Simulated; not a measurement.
## Alpha-Al2Se3 ferroelectric layer monolayer in a perpendicular field

What dipole does a perpendicular field induce in the alpha-Al2Se3 ferroelectric layer monolayer, and does the gap follow? A positive field points along +c.

Program: an electronic-structure code. Level of theory: plane-wave DFT, PBE-D3(BJ), built-in PAW. Results are calculated unless marked as measured.

## Step 1: Set-up

The cell holds 5 atoms: 3 Se and 2 Al. Its edges and angles: a = 3.790 Å, b = 3.790 Å, c = 44.212 Å, α = 90.0°, β = 90.0°, γ = 120.0°. Vacuum lies along c.

## Step 2: Relaxation

The starting cell is a guess, so the in-plane lattice and the atoms are relaxed first, with the slab cut off from its images along the normal.

File input.yaml:

```yaml
crystal:
  lattice:
    - [3.79, 0.0, 0.0]
    - [-1.895, 3.2822362803, 0.0]
    - [0.0, 0.0, 44.2121184616]
  atoms:
    - { symbol: Se, position: [0.0, 0.0, 0.4252227818] }
    - { symbol: Al, position: [0.3333333333, 0.6666666667, 0.453947641] }
    - { symbol: Se, position: [0.3333333333, 0.6666666667, 0.5084575826] }
    - { symbol: Al, position: [0.6666666667, 0.3333333333, 0.5465044269] }
    - { symbol: Se, position: [0.0, 0.0, 0.5747772182] }
  periodic: [true, true, false]
kpoints:
  mp_grid: { grid: [12, 12, 1] }
hamiltonian:
  xc: pbe
  dispersion: d3bj
scf:
  occupations: { method: fermi_dirac, width: 0.05 }
  convergence: { dr2_threshold: 1.0e-09 }
relax:
  f_tol: 0.004
  max_steps: 90
  cell: {}
output:
  write_potential: true
  write_density: true
  volumetric_format: npy
```

On the command line:

```
dft run input.yaml --threads 2 --pin off --max-ram 3072MiB --backend cpu --events-out ev --progress --plain --runs-dir out
```

Numbers of over 12 decimals in the logs are rounded to 6 here.

Log:

```text
Warning: relax.cell: scf.convergence.dr2_threshold = 1e-9 eV is looser than the 1.81184051026e-10 eV advised for a relaxation that steers and ends on the stress (1e-10 eV for each atom of the cell: 5, times the square of relax.cell.stress_2d_tol = 0.05 N/m over 16.6 Å (the atoms' height at the walk's start and 5 Å past either face), 3.010e-2 GPa, over a crystal's default 0.05). What an SCF threshold leaves in a stress goes as its square root, and in the free energy as the threshold itself, and one threshold admits the most on a small cell: [figures from the program's tests cut] Set scf.convergence.dr2_threshold to 1.81184051026e-10 eV or tighter. [rest of the remark cut]
Engine: dft, x86_64-unknown-linux-gnu
Pseudopotentials: kind: paw
Pseudopotential: Se, paw, valence charge 16, recommended cutoff 420 eV (normal), Se.paw
Pseudopotential: Al, paw, valence charge 3, recommended cutoff 420 eV (normal), Al.paw
Functional definition: PBE
  parameter kappa = 0.804
  parameter beta = 0.066725
  exchange = pbe_x(kappa = kappa, mu = beta*pi^2/3)
  correlation = pbe_c(beta = beta)
Crystal: 5 atoms, lattice volume = 549.984 Å³
Basis set: ecut = 420 eV, 10755 PW (Γ), exchange–correlation on 54×54×600 points (8 copies of the dense FFT grid, shifted against one another)
Bands: 33, of which v1, the nominal top of the filled ones, is band 27 counted from 1 (26 counted from 0)
Symmetry: 6 space group operations
Space group: P3m1 (ITA 156), of the structure as read, at distance tolerance 8.2e-5 Å
k-points: 19 of 144 (time reversal used)
Non-local potential: Se, projectors of the file, l = 0: 2, l = 1: 2, l = 2: 3, l = 3: 1
Non-local potential: Al, projectors of the file, l = 0: 2, l = 1: 2, l = 2: 1
PAW form: soft (Blöchl's): semilocal exchange-correlation on the pseudo side does not see the compensation charge
PAW one-centre angular grid: Se, 590 points (default); XC on 64 Gauss nodes
PAW one-centre angular grid: Al, 110 points (default); XC on 64 Gauss nodes
Initial density: superposition of atomic densities (neutral atoms: chi_scale 0, normalization atom), corrected by the library's trained network
Initial wavefunctions: pseudopotential atomic-orbital guess
Functional: x = pbe(κ = 0.804, μ = 0.219515), c = pbe(β = 0.066725)
SCF iter   1: F=—  HF=-17487.480312 eV  |F-HF|=—  |Δ(HF+E_count)|=         —  Δρ=1.43e-3  dr2=3.06e-1  ethr=1.77e-3  ⟨swp⟩=13.7  Hψ=3976  notcnv=0
preconditioner: auto → Resta (q_TF=auto, 1.853 Å⁻¹)  ε∞=1.7  [insulator: Δε(μ)=1.759 eV  Ē_g=9.312 eV  σ=0.050 eV  W_gap=1.00  n_scr=26 (ndim 8)  ℏωp=7.8 eV  f_vac=0.765  D(μ)=0.00/eV (n_scr^D=0)  ε∞_Penn≈1.7  vacuum switching on, ρ_ref=6.3e-3 e/Å³]
SCF iter   2: F=—  HF=-17487.572638 eV  |F-HF|=—  |Δ(HF+E_count)|=   9.23e-2  Δρ=3.62e-3  dr2=1.50e0  ethr=5.67e-4  ⟨swp⟩=4.2  Hψ=1183  notcnv=0  defer=25  recentre
SCF iter   3: F=—  HF=-17487.447219 eV  |F-HF|=—  |Δ(HF+E_count)|=   1.25e-1  Δρ=3.93e-4  dr2=8.59e-3  ethr=5.67e-4  ⟨swp⟩=3.9  Hψ=1148  notcnv=0  defer=15
SCF iter   4: F=—  HF=-17487.445526 eV  |F-HF|=—  |Δ(HF+E_count)|=   1.69e-3  Δρ=2.31e-4  dr2=1.13e-3  ethr=1.59e-5  ⟨swp⟩=2.8  Hψ=1098  notcnv=0  defer=20
SCF iter   5: F=—  HF=-17487.445614 eV  |F-HF|=—  |Δ(HF+E_count)|=   8.82e-5  Δρ=8.94e-5  dr2=3.00e-4  ethr=2.09e-6  ⟨swp⟩=2.2  Hψ=832  notcnv=0  defer=20
SCF iter   6: F=—  HF=-17487.445604 eV  |F-HF|=—  |Δ(HF+E_count)|=   1.02e-5  Δρ=3.55e-5  dr2=2.92e-5  ethr=5.56e-7  ⟨swp⟩=2.0  Hψ=820  notcnv=0  defer=20
SCF iter   7: F=—  HF=-17487.445650 eV  |F-HF|=—  |Δ(HF+E_count)|=   4.67e-5  Δρ=1.29e-5  dr2=2.17e-6  ethr=5.41e-8  ⟨swp⟩=2.8  Hψ=908  notcnv=0  defer=20
SCF iter   8: F=—  HF=-17487.445635 eV  |F-HF|=—  |Δ(HF+E_count)|=   1.58e-5  Δρ=4.91e-6  dr2=1.37e-7  ethr=4.02e-9  ⟨swp⟩=2.8  Hψ=905  notcnv=0  defer=20
SCF iter   9: F=—  HF=-17487.445635 eV  |F-HF|=—  |Δ(HF+E_count)|=   2.84e-7  Δρ=1.12e-6  dr2=2.60e-8  ethr=2.53e-10  ⟨swp⟩=2.9  Hψ=967  notcnv=0  defer=20
SCF iter  10: F=—  HF=-17487.445635 eV  |F-HF|=—  |Δ(HF+E_count)|=   1.28e-9  Δρ=3.93e-7  dr2=1.48e-9  ethr=4.81e-11  ⟨swp⟩=3.0  Hψ=938  notcnv=0  defer=20
SCF iter  11: F=-17487.445635 eV  HF=-17487.445635 eV  |F-HF|=2.23e-9  |Δ(HF+E_count)|=   6.82e-9  Δρ=1.27e-7  dr2=1.05e-10  ethr=1.85e-12  ⟨swp⟩=10.6  Hψ=3887  notcnv=0
SCF 1 converged in 11 iterations: F = -17487.445635 eV  dr2 = 1.05e-10
  greatest PAW one-centre occupation: 1.000 electrons in one spin orbital (limit 2), on the Se atom at site 2 (counted from 0), in its partial waves of l = 2
relax step   1: F+E_penalty+E_count = -17487.44563481 eV  Δ(F+E_penalty+E_count) = +0.000e0 eV  max|allowed force component| = 1.137e0 eV/Å  Δτ_max = 0.0000 Å  P = -3.246 N/m  Ω = 549.984 Å³  fix = [c, alpha, beta]  reactions: c +0.000 N/m  (11 SCF iters, accepted)
Crystal: 5 atoms, lattice volume = 545.090 Å³
Basis set: ecut = 420 eV, 10707 PW (Γ), exchange–correlation on 54×54×600 points (8 copies of the dense FFT grid, shifted against one another)
Initial density: handed on by an earlier stage of this run
Initial wavefunctions: those handed on with the density
iter 1 solved again at ethr=2.62e-4 eV; its pass at ethr=3.10e-3 eV (dr2=1.41e-1 eV) is discarded
SCF iter   1: F=—  HF=-17487.662231 eV  |F-HF|=—  |Δ(HF+E_count)|=         —  Δρ=3.44e-3  dr2=1.45e-1  ethr=2.62e-4  ⟨swp⟩=2.4  Hψ=4264  notcnv=0
preconditioner: auto → Resta (q_TF=auto, 1.856 Å⁻¹)  ε∞=1.7  [insulator: Δε(μ)=1.781 eV  Ē_g=9.529 eV  σ=0.050 eV  W_gap=1.00  n_scr=26 (ndim 8)  ℏωp=7.8 eV  f_vac=0.773  D(μ)=0.00/eV (n_scr^D=0)  ε∞_Penn≈1.7  vacuum switching on, ρ_ref=6.6e-3 e/Å³]
SCF iter   2: F=—  HF=-17487.668631 eV  |F-HF|=—  |Δ(HF+E_count)|=   6.40e-3  Δρ=2.24e-3  dr2=2.94e-1  ethr=2.62e-4  ⟨swp⟩=4.8  Hψ=1758  notcnv=0  defer=22
SCF iter   3: F=—  HF=-17487.644726 eV  |F-HF|=—  |Δ(HF+E_count)|=   2.39e-2  Δρ=1.50e-3  dr2=4.62e-2  ethr=2.62e-4  ⟨swp⟩=4.5  Hψ=1108  notcnv=0  defer=24
SCF iter   4: F=—  HF=-17487.639745 eV  |F-HF|=—  |Δ(HF+E_count)|=   4.98e-3  Δρ=7.50e-4  dr2=4.28e-3  ethr=8.56e-5  ⟨swp⟩=2.8  Hψ=1047  notcnv=0  defer=23
SCF iter   5: F=—  HF=-17487.639419 eV  |F-HF|=—  |Δ(HF+E_count)|=   3.26e-4  Δρ=2.05e-4  dr2=2.08e-4  ethr=7.94e-6  ⟨swp⟩=2.5  Hψ=859  notcnv=0  defer=23
SCF iter   6: F=—  HF=-17487.639456 eV  |F-HF|=—  |Δ(HF+E_count)|=   3.68e-5  Δρ=7.29e-5  dr2=4.74e-5  ethr=3.86e-7  ⟨swp⟩=2.9  Hψ=955  notcnv=0  defer=23
SCF iter   7: F=—  HF=-17487.639560 eV  |F-HF|=—  |Δ(HF+E_count)|=   1.04e-4  Δρ=1.85e-5  dr2=2.37e-6  ethr=8.78e-8  ⟨swp⟩=3.0  Hψ=950  notcnv=0  defer=23
[...]
SCF iter   1: F=—  HF=-17487.655915 eV  |F-HF|=—  |Δ(HF+E_count)|=         —  Δρ=6.20e-4  dr2=4.10e-3  ethr=7.24e-6  ⟨swp⟩=3.1  Hψ=4129  notcnv=0
preconditioner: auto → Resta (q_TF=auto, 1.860 Å⁻¹)  ε∞=1.7  [insulator: Δε(μ)=1.569 eV  Ē_g=9.566 eV  σ=0.050 eV  W_gap=1.00  n_scr=26 (ndim 8)  ℏωp=7.8 eV  f_vac=0.772  D(μ)=0.00/eV (n_scr^D=0)  ε∞_Penn≈1.7  vacuum switching on, ρ_ref=6.6e-3 e/Å³]
SCF iter   2: F=—  HF=-17487.655509 eV  |F-HF|=—  |Δ(HF+E_count)|=   4.06e-4  Δρ=3.11e-4  dr2=4.33e-3  ethr=7.24e-6  ⟨swp⟩=2.9  Hψ=971  notcnv=0
SCF iter   3: F=—  HF=-17487.655301 eV  |F-HF|=—  |Δ(HF+E_count)|=   2.09e-4  Δρ=2.68e-4  dr2=2.63e-3  ethr=7.24e-6  ⟨swp⟩=3.4  Hψ=977  notcnv=0
SCF iter   4: F=—  HF=-17487.655063 eV  |F-HF|=—  |Δ(HF+E_count)|=   2.37e-4  Δρ=1.40e-4  dr2=2.44e-4  ethr=4.87e-6  ⟨swp⟩=1.7  Hψ=718  notcnv=0
SCF iter   5: F=—  HF=-17487.655038 eV  |F-HF|=—  |Δ(HF+E_count)|=   2.54e-5  Δρ=4.42e-5  dr2=1.61e-5  ethr=4.51e-7  ⟨swp⟩=2.7  Hψ=908  notcnv=0
SCF iter   6: F=—  HF=-17487.655146 eV  |F-HF|=—  |Δ(HF+E_count)|=   1.09e-4  Δρ=1.84e-5  dr2=2.02e-6  ethr=2.99e-8  ⟨swp⟩=2.9  Hψ=909  notcnv=0
SCF iter   7: F=—  HF=-17487.655130 eV  |F-HF|=—  |Δ(HF+E_count)|=   1.67e-5  Δρ=4.60e-6  dr2=9.02e-8  ethr=3.73e-9  ⟨swp⟩=2.9  Hψ=929  notcnv=0
SCF iter   8: F=—  HF=-17487.655130 eV  |F-HF|=—  |Δ(HF+E_count)|=   9.34e-8  Δρ=1.31e-6  dr2=8.05e-9  ethr=1.67e-10  ⟨swp⟩=3.2  Hψ=1005  notcnv=0
SCF iter   9: F=-17487.655130 eV  HF=-17487.655130 eV  |F-HF|=5.42e-10  |Δ(HF+E_count)|=   1.08e-8  Δρ=2.72e-7  dr2=4.39e-10  ethr=1.85e-12  ⟨swp⟩=9.3  Hψ=4555  notcnv=0
SCF 3 converged in 9 iterations: F = -17487.655130 eV  dr2 = 4.39e-10
relax step   3: F+E_penalty+E_count = -17487.65512982 eV  Δ(F+E_penalty+E_count) = -1.558e-2 eV  max|allowed force component| = 1.531e-1 eV/Å  Δτ_max = 0.0253 Å  P = -0.146 N/m  Ω = 538.154 Å³  energy of the carried Pulay correction = +3.229e-4 eV  fix = [c, alpha, beta]  reactions: c -0.000 N/m  (9 SCF iters, accepted)
[...]
relax step   4: F+E_penalty+E_count = -17487.65634121 eV  Δ(F+E_penalty+E_count) = -1.211e-3 eV  max|allowed force component| = 1.590e-2 eV/Å  Δτ_max = 0.0079 Å  P = -0.012 N/m  Ω = 536.441 Å³  energy of the carried Pulay correction = +3.702e-4 eV  fix = [c, alpha, beta]  reactions: c -0.000 N/m  (8 SCF iters, accepted)
[...]
relax step   5: F+E_penalty+E_count = -17487.65639253 eV  Δ(F+E_penalty+E_count) = -5.132e-5 eV  max|allowed force component| = 2.655e-3 eV/Å  Δτ_max = 0.0031 Å  P = -0.009 N/m  Ω = 536.254 Å³  energy of the carried Pulay correction = +3.754e-4 eV  fix = [c, alpha, beta]  reactions: c -0.000 N/m  (7 SCF iters, accepted)
Initial wavefunctions: pseudopotential atomic-orbital guess (no wavefunctions were taken with the density)
iter 1 solved again at ethr=1.03e-6 eV; its pass at ethr=3.10e-3 eV (dr2=5.57e-4 eV) is discarded
SCF iter   1: F=—  HF=-17487.655967 eV  |F-HF|=—  |Δ(HF+E_count)|=         —  Δρ=6.70e-6  dr2=8.48e-8  ethr=1.03e-6  ⟨swp⟩=5.1  Hψ=6134  notcnv=0
eigensolver tolerance schedule: the retry pair's looser diagonalisation over-reported the residual by 6570.51 of it (diagonalisation noise at an unbounded share of the residual, at the tolerance the schedule requests for it); recorded, not acted on — ethr = c·dr2/N_el stays at c = 1.0e-1
preconditioner: auto → Resta (q_TF=auto, 1.861 Å⁻¹)  ε∞=1.7  [insulator: Δε(μ)=1.633 eV  Ē_g=9.583 eV  σ=0.050 eV  W_gap=1.00  n_scr=26 (ndim 8)  ℏωp=7.9 eV  f_vac=0.772  D(μ)=0.00/eV (n_scr^D=0)  ε∞_Penn≈1.7  vacuum switching on, ρ_ref=6.7e-3 e/Å³]
SCF iter   2: F=—  HF=-17487.656046 eV  |F-HF|=—  |Δ(HF+E_count)|=   7.86e-5  Δρ=3.65e-6  dr2=1.46e-7  ethr=1.57e-10  ⟨swp⟩=5.1  Hψ=2085  notcnv=0
SCF iter   3: F=—  HF=-17487.656046 eV  |F-HF|=—  |Δ(HF+E_count)|=   5.15e-8  Δρ=2.45e-6  dr2=2.05e-7  ethr=1.57e-10  ⟨swp⟩=2.5  Hψ=809  notcnv=0
SCF iter   4: F=—  HF=-17487.656046 eV  |F-HF|=—  |Δ(HF+E_count)|=   2.93e-9  Δρ=1.32e-6  dr2=1.25e-8  ethr=1.57e-10  ⟨swp⟩=2.8  Hψ=805  notcnv=0
SCF iter   5: F=-17487.656046 eV  HF=-17487.656046 eV  |F-HF|=1.93e-9  |Δ(HF+E_count)|=   8.00e-9  Δρ=5.67e-7  dr2=6.41e-10  ethr=1.85e-12  ⟨swp⟩=15.1  Hψ=5126  notcnv=0
SCF 6 converged in 5 iterations: F = -17487.656046 eV  dr2 = 6.41e-10
relax step   6: F+E_penalty+E_count = -17487.65604609 eV  Δ(F+E_penalty+E_count) = +3.464e-4 eV  max|allowed force component| = 2.662e-3 eV/Å  Δτ_max = 0.0000 Å  P = -0.012 N/m  Ω = 536.254 Å³  fix = [c, alpha, beta]  reactions: c -0.000 N/m  stress off target by 1.22e-2 N/m on what of the cell is left free  SCF on the basis re-selected at this cell (its energy is not comparable with the rows above)  (5 SCF iters)
basis re-selected at this cell: Δ(F+E_penalty+E_count) = +3.464e-4 eV, ΔP = -0.003 N/m vs the last step (what re-selecting the basis moved, of the pressure what is left beyond the Pulay correction that the steps carried, after the strain that the cell walked since its last selection, with what the two solves' SCF thresholds leave and, on support functions, any second-order correction that the steps lacked; it is no m [...]
SCF converged after 5 iterations
Free energy (F): -17487.656046 eV
Harris-Foulkes:  -17487.656046 eV  (|F-HF|=1.93e-9)
Internal energy: -17487.656046 eV  (E = F + TS)
E sigma→0 (E₀):  -17487.656046 eV
Entropy (-TS):   -0.000000 eV (-0.000 meV/atom)
Fermi energy:    -4.686951 eV
--- Per-component energies (eV) ---
  E_band       = -1836.954906
  E_kinetic    = 404.666287
  E_local      = -184751.443586  (includes V_loc(G=0)·N_el)
  E_nonlocal   = -1768.833113
  E_hartree    = 91990.638831
  E_xc         = -393.634003
  E_vxc        = -354.504407  (∫ρ·V_xc dr)
  E_paw        = -6667.217495  (= ΣΔE_a)
  E_vpaw       = 651.885084  (= ΣTr[D̂ρ^β])
  E_aug_tail   = -0.001780  (compensation charges beyond the density's cutoff)
  E_ewald      = 83699.491053
  E_disp       = -1.322240  (pairwise vdW)
  E_smearing   = -0.000000  (= −TS)
  E_closure    = -0.000000  (closes the sum)
  Σ components = -17487.656046   (vs F -17487.656046, Δ=0.00e0)
--- Forces (eV/Å), atoms counted from 1 ---
  atom   1  Se     0.00000000     0.00000000     0.00044864
  atom   2  Al     0.00000000    -0.00000000    -0.00266299
  atom   3  Se     0.00000000     0.00000000     0.00129254
  atom   4  Al     0.00000000     0.00000000     0.00141777
  atom   5  Se     0.00000000    -0.00000000    -0.00050330
  max |Σ_I F_I| component: 7.34e-6 eV/Å
--- 2D stress c σ (N/m, compression-positive) ---
       -0.012230       0.000000      -0.000000
        0.000000      -0.012230       0.000000
       -0.000000       0.000000      -0.000000
  P = ½ c Tr σ = -0.0122 N/m
--- Band table (eV; the first three rows and the last of 19) ---
  k-point 0: bands = [... 23 lower, -6.0080, -6.0080, -5.5740, -5.5740, -3.6866, -2.3992, -1.5063, -1.2797, ... 2 higher]
  k-point 1: bands = [... 23 lower, -6.3852, -6.2054, -5.9155, -5.5276, -3.2695, -2.0409, -1.5498, -1.0688, ... 2 higher]
  k-point 2: bands = [... 23 lower, -6.7670, -6.5773, -6.3545, -5.5506, -2.8107, -2.0628, -1.5809, -0.8438, ... 2 higher]
  k-point 18: bands = [... 23 lower, -8.3653, -8.1979, -7.5304, -5.9594, -3.4106, -2.3187, -0.7860, -0.7524, ... 2 higher]
  the weakly bound empty levels are not read free of the cell's end (no_gap_told)
--- Relaxed structure (5 steps of the walk, 5 accepted, 1 SCFs on fresh bases) ---
  F+E_penalty+E_count = -17487.65604609 eV   max|allowed force component| = 2.662e-3 eV/Å   (the final SCF, on the basis selected at the relaxed cell)
  cell:  # Å, volume = 536.2539 Å³
    - [3.742392, -3.5237123411132e-18, 0]
    - [-1.871196, 3.241006, 0]
    - [0, 0, 44.2121184616]
  atoms:
    - { symbol: Se, position: [-1.4802973661453342e-17, -3.3306690739077814e-17, 0.429973] }
    - { symbol: Al, position: [0.333333, 0.666667, 0.455801] }
    - { symbol: Se, position: [0.333333, 0.666667, 0.508088] }
    - { symbol: Al, position: [0.666667, 0.333333, 0.543603] }
    - { symbol: Se, position: [-1.4802973661453342e-17, -3.3306690739077814e-17, 0.571445] }
```

Run time: 56 s. Hardware: 2 threads of Intel Xeon 6975P-C (Granite Rapids), shared host; peak memory 0.81 GiB.

Relaxation path:

| step | energy less that of the first step (eV) | largest force component (eV/Å) | volume (Å³) |
| --- | --- | --- | --- |
| 1 | 0.0000 | 1.1365 | 549.98 |
| 2 | -0.1939 | 0.4053 | 545.09 |
| 3 | -0.2095 | 0.1531 | 538.15 |
| 4 | -0.2107 | 0.0159 | 536.44 |
| 5 | -0.2108 | 0.0027 | 536.25 |
| 6* | -0.2104 | 0.0027 | 536.25 |

Relaxation steps marked * repeat the geometry before them on a plane-wave basis chosen anew for their cell, so energy and pressure can jump there.

Forces are held to the 6 operations that the run works with; a distortion that breaks them can't arise in this run.

```
cell as run  before  after  change
      a (Å)   3.790  3.742  -1.3 %
      b (Å)   3.790  3.742  -1.3 %
```

The atoms that moved most (Å, along periodic axes as changes of fractional coordinates times the final cell, across vacuum about the mean position):

| atom | dx | dy | dz | length |
| --- | --- | --- | --- | --- |
| Se1 | 0.000 | 0.000 | 0.210 | 0.210 |
| Se5 | 0.000 | 0.000 | -0.147 | 0.147 |
| Al4 | 0.000 | 0.000 | -0.128 | 0.128 |
| Al2 | 0.000 | 0.000 | 0.082 | 0.082 |
| Se3 | 0.000 | 0.000 | -0.016 | 0.016 |

Final coordinates:

```xyz
5
Lattice="3.7424 0.0000 0.0000 -1.8712 3.2410 0.0000 0.0000 0.0000 44.2121" Properties=species:S:1:pos:R:3
Se    0.0000    0.0000   19.0100
Al    0.0000    2.1607   20.1519
Se    0.0000    2.1607   22.4637
Al    1.8712    1.0803   24.0338
Se    0.0000    0.0000   25.2648
```

The lattice constant a goes from 3.790 to 3.742 Å.

[end of part 1 of 2]

[Logs are printed without paths, hosts, clocks, repeated set-up lines and the standing remarks that a program may print on its own settings, such as how far it seeks lower states.]

[Hosts, paths, dates, database ids (printed as entryN), source tags and the programs' standing remarks are cut or masked in the printed files.]

[Maps of the electrostatic potential energy from the program leave out the sawtooth potential of an applied field or a dipole correction, so their vacuum need not be flat; planar profiles and work functions include it.]
